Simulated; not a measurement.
# λ, α²F and ρ(T) of AlFe in the B2 ordering, part 2 of 6

Each step names its level of theory.

So far. Step 2 (Rough relaxation): The largest force is now zero by symmetry and the largest stress component 0.022 GPa.

The structure was built from a prototype and need not be the compound's stable phase.

### Step 3. Relaxation

Level of this step: DFT PBE, scalar-relativistic, plane waves, PAW.

Lattice constant and positions set the bands and the force constants, so the cell is relaxed first.

Input file input.yaml:

```yaml
crystal:
  lattice:
    - [2.8750318958, 0.0, 0.0]
    - [0.0, 2.8750318958, 0.0]
    - [0.0, 0.0, 2.8750318958]
  atoms:
    - { symbol: Al, position: [0.0, 0.0, 0.0] }
    - { symbol: Fe, position: [0.5, 0.5, 0.5], spin: 0.83 }
kpoints:
  mp_grid: { grid: [10, 10, 10] }
hamiltonian:
  xc: pbe
scf:
  occupations: { method: gaussian, width: 0.1 }
output:
  forces: true
  stress: true
  eigenvalues: true
  populations: true
  write_density: true
  write_potential: true
  elf: true
  volumetric_format: npy
magnetization:
  spin_polarized: true
relax:
  adjacent_minimum: "off"
  f_tol: 0.005
  max_steps: 80
  cell: { stress_tol: 0.05 }
```

Run with:

```
$ dft run input.yaml --threads 4 --pin off --max-ram 8192MiB --backend cpu --events-out ev --progress --plain --runs-dir out
```

Numbers of over 12 decimals in the logs are rounded to 6 here.

The log of the run:

```text
[the first part of the log is left out]
  E_aug_tail   = 0.000788  (compensation charges beyond the density's cutoff)
  E_ewald      = -2075.535215
  E_smearing   = -0.010558  (= −TS)
  E_closure    = 0.000000  (closes the sum)
  Σ components = -5018.627965   (vs F -5018.627965, Δ=0.00e0)
[...]
--- Stress (GPa, compression-positive) ---
        0.025585       0.000000       0.000000
        0.000000       0.025585       0.000000
        0.000000       0.000000       0.025585
  P = ⅓ Tr σ = 0.0256 GPa (0.256 kbar)
--- Band table (eV; the first three rows and the last of 112) ---
[...]
--- Relaxed structure (2 steps of the walk, 2 accepted, 1 SCFs on fresh bases) ---
[...]
cell:  # Å, volume = 23.7703 Å³
    - [2.875266, 0, 0]
    - [0, 2.875266, 0]
    - [0, 0, 2.875266]
  atoms:
    - { symbol: Al, position: [0, 0, 0.0] }
    - { symbol: Fe, position: [0.5, 0.5, 0.5] }
--- Löwdin populations: 2 sites ---
  site symbol       q [e]    m [muB]
     0     Al      3.1477    -0.0699
     1     Fe     15.6944     0.8118
  spilling = 0.008310 (of n_electrons = 19.000000)
```

Wall time 2.5 s (4 threads of Arm Neoverse V2, shared host); peak memory 0.32 GiB.

Little changed from the start: no atom moved by 0.005 Å and no cell edge by 0.1 %.

Numbers from this step:

- magnetization: 0.7449 μB
- absolute magnetization: 0.8562 μB
- site moments: -0.03008, 0.7806 μB
- pressure: 0.02559 GPa
- volume per atom: 11.89 Å³

Spin density in the ac plane at fractional y = 0.500, with atoms of Fe within 0.2 Å of it.

Ten even steps from '0' (0.0 e/Å³) to '9' (1.6 e/Å³):
```
000000000000000
000000000000000
000000000000000
000000000000000
000001111110000
000001455410000
000001599510000
000001599510000
000001455410000
000001111110000
000000000000000
000000000000000
000000000000000
000000000000000
000000000000000
```
Columns run along a (2.9 Å), rows up along c (2.9 Å). Atoms in or near the plane, at fractional coordinates: Fe at (0.50, 0.50).

Electrostatic potential energy in the ac plane at fractional y = 0.500, with atoms of Fe within 0.2 Å of it. With pseudopotentials it is smooth inside the atoms' cores, unlike the true potential.

Ten even steps from '0' (-42 eV) to '9' (16 eV):
```
999999999999999
999999999999999
999998777789999
999986444468999
999864211246899
999742000024799
999741000014799
999741000014799
999742000024799
999864211246899
999986444468999
999998777789999
999999999999999
999999999999999
999999999999999
```
Columns run along a (2.9 Å; values clipped at the 3rd and 97th percentile), rows up along c (2.9 Å). Atoms in or near the plane, at fractional coordinates: Fe at (0.50, 0.50).

ELF in the ac plane at fractional y = 0.500, with atoms of Fe within 0.2 Å of it. It is the smooth field of the valence electrons, not physical close to the nuclei.

Values, 15 rows by 15 columns:
```
0.52 0.51 0.49 0.47 0.43 0.39 0.35 0.33 0.33 0.35 0.39 0.43 0.47 0.49 0.51
0.51 0.49 0.45 0.40 0.32 0.25 0.19 0.17 0.17 0.19 0.25 0.32 0.40 0.45 0.49
0.49 0.47 0.40 0.30 0.21 0.17 0.15 0.15 0.15 0.15 0.17 0.21 0.30 0.40 0.47
0.47 0.43 0.32 0.21 0.18 0.22 0.27 0.29 0.29 0.27 0.22 0.18 0.21 0.32 0.43
0.45 0.39 0.25 0.17 0.22 0.36 0.47 0.53 0.53 0.47 0.36 0.22 0.17 0.25 0.39
0.44 0.35 0.19 0.15 0.27 0.47 0.65 0.75 0.75 0.65 0.47 0.27 0.15 0.19 0.35
0.44 0.33 0.17 0.15 0.29 0.53 0.75 0.85 0.85 0.75 0.53 0.29 0.15 0.17 0.33
0.44 0.33 0.17 0.15 0.29 0.53 0.75 0.85 0.85 0.75 0.53 0.29 0.15 0.17 0.33
0.44 0.35 0.19 0.15 0.27 0.47 0.65 0.75 0.75 0.65 0.47 0.27 0.15 0.19 0.35
0.45 0.39 0.25 0.17 0.22 0.36 0.47 0.53 0.53 0.47 0.36 0.22 0.17 0.25 0.39
0.47 0.43 0.32 0.21 0.18 0.22 0.27 0.29 0.29 0.27 0.22 0.18 0.21 0.32 0.43
0.49 0.47 0.40 0.30 0.21 0.17 0.15 0.15 0.15 0.15 0.17 0.21 0.30 0.40 0.47
0.51 0.49 0.45 0.40 0.32 0.25 0.19 0.17 0.17 0.19 0.25 0.32 0.40 0.45 0.49
0.52 0.51 0.49 0.47 0.43 0.39 0.35 0.33 0.33 0.35 0.39 0.43 0.47 0.49 0.51
0.52 0.52 0.51 0.49 0.47 0.45 0.44 0.44 0.44 0.44 0.45 0.47 0.49 0.51 0.52
```
Columns run along a (2.9 Å), rows up along c (2.9 Å). Atoms in or near the plane, at fractional coordinates: Fe at (0.50, 0.50).

The largest force is now zero by symmetry and the largest stress component 0.026 GPa, small enough for phonons.

### Step 4. Phonons: q 2×2×2, k 6×6×6

Couplings are defined for a stable lattice alone, so phonons come first.

Input file input.yaml:

```yaml
crystal:
  lattice:
    - [2.8752655052, 0.0, 0.0]
    - [0.0, 2.8752655052, 0.0]
    - [0.0, 0.0, 2.8752655052]
  atoms:
    - { symbol: Al, position: [0.0, 0.0, 0.0] }
    - { symbol: Fe, position: [0.5, 0.5, 0.5], spin: 0.86 }
kpoints:
  mp_grid: { grid: [6, 6, 6] }
hamiltonian:
  xc: pbe
scf:
  occupations: { method: gaussian, width: 0.15 }
output:
  eigenvalues: true
  populations: true
magnetization:
  spin_polarized: true
phonons:
  method: dfpt
  qmesh: [2, 2, 2]
  temperatures: { t_max: 1000, t_step: 50 }
  qpath:
    path:
      - [[0.0, 0.0, 0.0], [0.0, 0.5, 0.0], [0.5, 0.5, 0.0], [0.0, 0.0, 0.0], [0.5, 0.5, 0.5], [0.0, 0.5, 0.0]]
      - [[0.5, 0.5, 0.5], [0.5, 0.5, 0.0]]
    npoints: 10
```

The log of the run:

```text
[...]
Crystal: 2 atoms, lattice volume = 23.770 Å³
Basis set: ecut = 420 eV, 461 PW (Γ), exchange–correlation on 40×40×40 points (8 copies of the dense FFT grid, shifted against one another)
Bands: 14, of which v1, the nominal top of the filled ones, is band 10 counted from 1 (9 counted from 0)
Symmetry: 48 space group operations
[...]
k-points: 20 of 216
[...]
Starting moments: Σ|m| = 0.86 μB on 1 of 2 sites
[...]
SCF 1 converged in 11 iterations: F = -5018.644510 eV  dr2 = 9.88e-10
[...]
a single point of the input's cell can leave the moments in the input for a lower state (scf.lower_state_search): this run first made a single point of its cell. This run's own SCFs start from the density of the state that the single point found, with the moments in the input. The single point stayed on the moments in the input.
[...]
Stability of the state it starts from, as read at its close in the collinear treatment: not read negative (Ritz values of 1 − χ₀K, real part plus size of imaginary part, from 0.53 to 0.89, by its mixing steps under the symmetry group of the SCF that read it); its run was given moments
[...]
SCF iter   6: F=-5018.644510 eV  HF=-5018.644510 eV  |F-HF|=9.09e-13  |Δ(HF+E_count)|=  9.09e-13  Δρ=6.50e-9 (↑2.06e-9 ↓6.50e-9)  dr2=7.66e-15  dr2_m=3.44e-15  M=0.727 μB ∫|m|=0.812 μB  ethr=1.00e-12  ⟨swp⟩=3.1  Hψ=1881  notcnv=0
SCF 2 converged in 6 iterations: F = -5018.644510 eV  dr2 = 7.66e-15
[...]
SCF iter   1: F=—  HF=-5018.644519 eV  |F-HF|=—  |Δ(HF+E_count)|=         —  Δρ=9.30e-8 (↑9.30e-8 ↓9.28e-8)  dr2=7.65e-12  dr2_m=1.35e-14  M=0.727 μB ∫|m|=0.812 μB  β_m=0.30  ethr=1.36e-8  ⟨swp⟩=3.0  Hψ=4336  notcnv=0
eigensolver tolerance schedule: the retry pair's looser diagonalisation over-reported the residual by 336944.96 of it (diagonalisation noise at an unbounded share of the residual, at the tolerance the schedule requests for it); recorded, not acted on — ethr = c·dr2/N_el stays at c = 1.0e-1
[...]
SCF iter   2: F=—  HF=-5018.644510 eV  |F-HF|=—  |Δ(HF+E_count)|=   8.70e-6  Δρ=2.19e-7 (↑1.79e-7 ↓2.19e-7)  dr2=3.31e-11  dr2_m=1.10e-13  M=0.727 μB ∫|m|=0.812 μB  β_m=0.30  ethr=1.00e-12  ⟨swp⟩=5.8  Hψ=2344  notcnv=0
SCF iter   3: F=-5018.644510 eV  HF=-5018.644510 eV  |F-HF|=2.73e-12  |Δ(HF+E_count)|=  5.46e-12  Δρ=6.31e-8 (↑4.78e-8 ↓6.31e-8)  dr2=2.81e-12  dr2_m=1.52e-14  M=0.727 μB ∫|m|=0.812 μB  ethr=1.00e-12  ⟨swp⟩=1.1  Hψ=1290  notcnv=0
SCF 3 converged in 3 iterations: F = -5018.644510 eV  dr2 = 2.81e-12
phonons: the bands overlap, so this run is a metal and interpolates without the dipole-dipole term. If the crystal is really an insulator or semiconductor, its LO-TO splitting is missing
NSCF: frozen V_eff on 20 k-points
[...]
DFPT response loops at q = (0, 0, 0) (fractional): preconditioner auto → Kerker (q_TF=auto, 2.628 Å⁻¹) (partly filled bands, converged f_vac=0.000); β = 1.00, the filter's whole step (`scf.mixing.beta` (0.30) is not read by the response loops under this deck's `scf.mixing.preconditioner`; to damp them name `kerker` or `kerker_dos`, under which they read `scf.mixing.beta`, and type it under 1.00, their step now; both keys bind the ground state too); Anderson in place of MSR1
[...]
SCF converged after 6 iterations
Magnetization: 0.7273 μB (9.8636 up, 9.1364 down)
Absolute magnetization: 0.8125 μB (∫|ρ↑−ρ↓|, with the PAW one-centre terms)
[...]
Per-site moments (μB) at R_I (Å): [(-0.022921, 1.027147), (0.747948, 1.027147)]
Free energy (F): -5018.644510 eV
[...]
Internal energy: -5018.623098 eV  (E = F + TS)
E sigma→0 (E₀):  -5018.633804 eV
Entropy (-TS):   -0.021412 eV (-10.706 meV/atom)
Fermi energy:    14.021610 eV
[...]
--- Band table (eV; the first three rows and the last of 40) ---
  k-point 0 ↑: bands = [... 6 lower, 11.5481, 13.6158, 13.6158, 13.6158, 20.3593, 20.3593, 20.3593, 23.3352]
  k-point 1 ↑: bands = [... 6 lower, 11.6943, 13.3429, 13.3429, 13.6459, 17.6123, 21.0752, 21.0752, 23.1973]
  k-point 2 ↑: bands = [... 6 lower, 12.0083, 12.8774, 12.8774, 13.7067, 15.3757, 22.8641, 22.8893, 22.8893]
  k-point 19 ↓: bands = [... 6 lower, 10.8446, 15.0424, 15.0424, 17.0461, 17.0461, 17.0461, 18.2217, 20.3999]
--- Phonons (Γ-DFPT): 2 representative perturbations + reference (Σ response iterations 10) ---
  ASR residual: 1.499e-4 → 0.000e0 eV/Å²; symmetrization residual: 2.196e-10 eV/Å²
  ASR residual per site (eV/Å²): 1.50e-4 2.93e-6
  Γ frequencies (cm⁻¹): 0.00 0.00 0.00 344.61 344.61 344.61
--- Phonons (arbitrary-q DFPT): 4 irreducible q on the 2×2×2 mesh ---
  q = [0.0000, 0.0000, 0.0000] (star 1, of the zone-centre solve; hermiticity 5.53e-11, symmetrization 3.29e-12): -0.00 -0.00 -0.00 344.61 344.61 344.61
  q = [0.0000, 0.0000, -0.5000] (star 3, 4 solved perturbations in 208 linear systems a pass and spin channel, the states on 64 of 216 k-point pairs; hermiticity 2.17e-13, symmetrization 1.47e-12): 219.55 225.60 225.60 269.45 275.26 275.26
[...]
sum rule: each row above includes the acoustic sum rule's correction from the zone centre's row sums; it moved no ω² by more than (1.23 cm⁻¹)²
  mesh force constants: q→R imaginary residual 2.44e-17; ASR residual 1.499e-4 → 0.000e0 eV/Å²; symmetrization residual 1.243e-14 eV/Å²
  interpolated dispersion: 62 rows × 6 modes
  density of states and harmonic sums: on the 22×22×22 q-mesh, interpolated from the force constants of a 2×2×2 supercell (no non-analytic term)
  largest difference from the sums on the solved wave vectors: F 6.60e-2 eV, S 9.83e-5 and C_V 3.23e-5 eV/K
  zero-point energy: 0.093828 eV/cell   skipped modes (ω ≤ 0): 3   left out of the sums: 4.70e-5 of the cell's modes: C_V's classical limit lies that fraction below 3 k_B per atom; for a crystal, a wire or a layer, F and S can be off by more, and a phonons.interpolated_qmesh denser along its periods is the remedy for the sampling
--- Löwdin populations: 2 sites ---
  site symbol       q [e]    m [muB]
     0     Al      3.1445    -0.0450
     1     Fe     15.6919     0.7737
  spilling = 0.008608 (of n_electrons = 19.000000)
```

It took 8.4 s on 4 threads; peak memory 0.57 GiB; 29 s of CPU time.

Numbers from this step:

| Item | Value |
| --- | --- |
| magnetization | 0.7273 μB |
| absolute magnetization | 0.8125 μB |
| site moments | -0.02292, 0.7479 μB |
| zero point energy | 0.09383 eV/cell |
| share of imaginary modes in the plain interpolation between solved wavevectors | 0 |
| highest frequency, solved or plainly interpolated | 385.4 cm⁻¹ |
| Debye temperature (second moment) | 495 K |

Solved on the 2×2×2 mesh alone; all other wavevectors are interpolated. The phonon branches at the labelled points (cm⁻¹):

```
    point  branch 1  branch 2  branch 3  branch 4  branch 5  branch 6
        Γ         0         0         0       345       345       345
  halfway       131       137       137       320       323       323
        X       220       226       226       270       275       275
  halfway       154       156       249       282       344       345
        M       115       115       271       288       385       385
  halfway        76       188       214       293       311       355
        Γ         0         0         0       345       345       345
  halfway       161       161       204       317       341       341
        R       223       223       223       339       339       339
  halfway       156       179       235       312       347       358
        X       220       226       226       270       275       275
jump to R       223       223       223       339       339       339
  halfway       169       169       248       315       367       367
        M       115       115       271       288       385       385
```

The phonon branches as a text plot (rows in cm⁻¹):

```
    377 |            ******                                   ***
    361 |           *    * ***             *      ***       **
    345 |**               *   ************************    **
    329 |  **      *           **                ***  *    **
    313 |   **    *        *****    *   *           *  *     *
    297 |     *          ******      ***             ***      ***
    281 |      **********                              ***
    265 |       *    *****                               *    ***
    249 |          **     *                                  *
    233 |       ***                              ********* **
    217 |      ***         ***         *    *****       ***
    201 |                  ** *      ** *  **    **    **  *
    185 |     *   *          *           ***      ******    *
    169 |    *     *      *             *          *  *      *
    153 |    *           *    **                    **
    136 |   *       **              *  *                      *
    120 |             ***      *                               **
    104 |                **     *    **
     88 |  *               **
     72 |                    *  *  **
     56 | *                   *  *
     40 |                      * *
     24 |*                      *  *
      8 |                        **
         Γ      X      M          Γ            R        X|R     M
```

Lowest modes at the softest wavevector of the mesh. The modes at q = (0.000, 0.500, 0.500) (shares of kinetic energy by element, %):

```
mode  frequency (cm⁻¹)  Al %  Fe %
   1             114.9    24    76
   2             114.9    24    76
   3             271.1     0   100
   4             288.3   100     0
   5             385.4    76    24
   6             385.4    76    24
```

Displacements in mode 1 (114.9 cm⁻¹), the largest set to 1, in the home cell:
```
Al1  0.00 -0.81 -0.23
Fe2  0.00 -0.29 -1.00
```

Displacements in mode 4 (288.3 cm⁻¹), the largest set to 1, in the home cell:
```
Al1 1.00 0.00 0.00
Fe2 0.00 0.00 0.00
```

Among the solved wavevectors the lowest mode, translations apart, is 115 cm⁻¹, so these are real on this k mesh.

(Part 2 of 6 ends here.)

[Logs are printed without paths, hosts, clocks, repeated set-up lines and the standing remarks that a program may print on its own settings, such as how far it seeks lower states.]

[Hosts, paths, dates, database ids (printed as entryN), source tags and the programs' standing remarks are cut or masked in the printed files.]
